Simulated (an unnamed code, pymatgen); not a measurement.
**What does Zn3Pb look like in a diffractometer?**

Space group P6_3/mmc (no. 194), a = 6.6349 Å, c = 4.1623 Å.

```csv
site,atom,x,y,z
2d,Pb,1/3,2/3,3/4
6h,Zn,0.1379,0.2758,1/4
```

A made-up structure: cell and coordinates come from a r2SCAN relaxation of a made-up starting structure.

Predict the lines for X-rays of λ = 1 Å, 0° to 50° (lines of intensity 1 or more), with isotropic B of 1.01 Å² (Pb) and 1.06 Å² (Zn).

```tsv
2θ (°)	d (Å)	I	hkl
9.984	5.7459	1.3	100
17.061	3.3708	42.0	101
17.337	3.3174	24.7	110
20.045	2.8730	27.5	200
24.417	2.3644	100.0	201
26.621	2.1718	15.2	210
27.803	2.0811	17.2	002
30.102	1.9254	6.3	211
30.265	1.9153	3.2	300
32.952	1.7629	8.6	112
33.401	1.7399	5.9	301
34.515	1.6854	11.0	202
35.088	1.6587	16.6	220
36.570	1.5936	1.3	310
38.872	1.5026	9.0	212
39.262	1.4883	15.3	311
40.739	1.4365	2.7	400
41.560	1.4093	2.5	302
43.211	1.3579	9.6	401
43.522	1.3487	2.8	103
45.346	1.2971	13.2	222
46.553	1.2653	1.2	312
46.890	1.2567	7.0	321
47.002	1.2539	3.5	410
47.182	1.2494	11.0	203
49.223	1.2006	1.4	411
```

The strongest lines are 201 at 24.42°, 101 at 17.06° and 200 at 20.05°. These are simulated lines (pymatgen; kinematic powder X-ray diffraction, neutral independent atoms without anomalous dispersion, Lorentz-polarisation factor of an unpolarised beam without monochromator).

Intensity goes as |F|² × multiplicity × Lorentz-polarisation factor, with F = Σ f exp(−B s²) × Σ exp 2πi(hx + ky + lz) over the elements, s = sin θ/λ (f in electrons):

| hkl | s (Å⁻¹) | Pb: f·T × phase sum | Zn: f·T × phase sum | abs F | m | LP | I |
| --- | --- | --- | --- | --- | --- | --- | --- |
| 201 | 0.211 | 65.60 × (-1.73) | 22.78 × (-4.59) | 218.1 | 12 | 41.8 | 100.0 |
| 310 | 0.314 | 54.88 × (-1.00) | 18.21 × (0.89) | 38.7 | 12 | 17.6 | 1.3 |
| 100 | 0.087 | 77.93 × (-1.00) | 28.13 × (2.27) | 14.2 | 6 | 261.2 | 1.3 |

For 201, |F| is 81 % of what all atoms in phase would give; for 100 it is 4 %.

What the underlying runs cost (Zn3Pb), all on 4 threads of AMD EPYC 7R13 (Zen 3), shared host:

| program | run | level | atoms | k-mesh | cutoff | wall time |
| --- | --- | --- | --- | --- | --- | --- |
| pymatgen | X-ray powder pattern | – | – | – | – | 1.3 s |
| unnamed code | cell relaxation | r2SCAN | 8 | 5×5×6 | 500 eV | 61 s |

[Logs are printed without paths, hosts, clocks, repeated set-up lines and the standing remarks that a program may print on its own settings, such as how far it seeks lower states.]

[A formula made up here can match a known compound.]
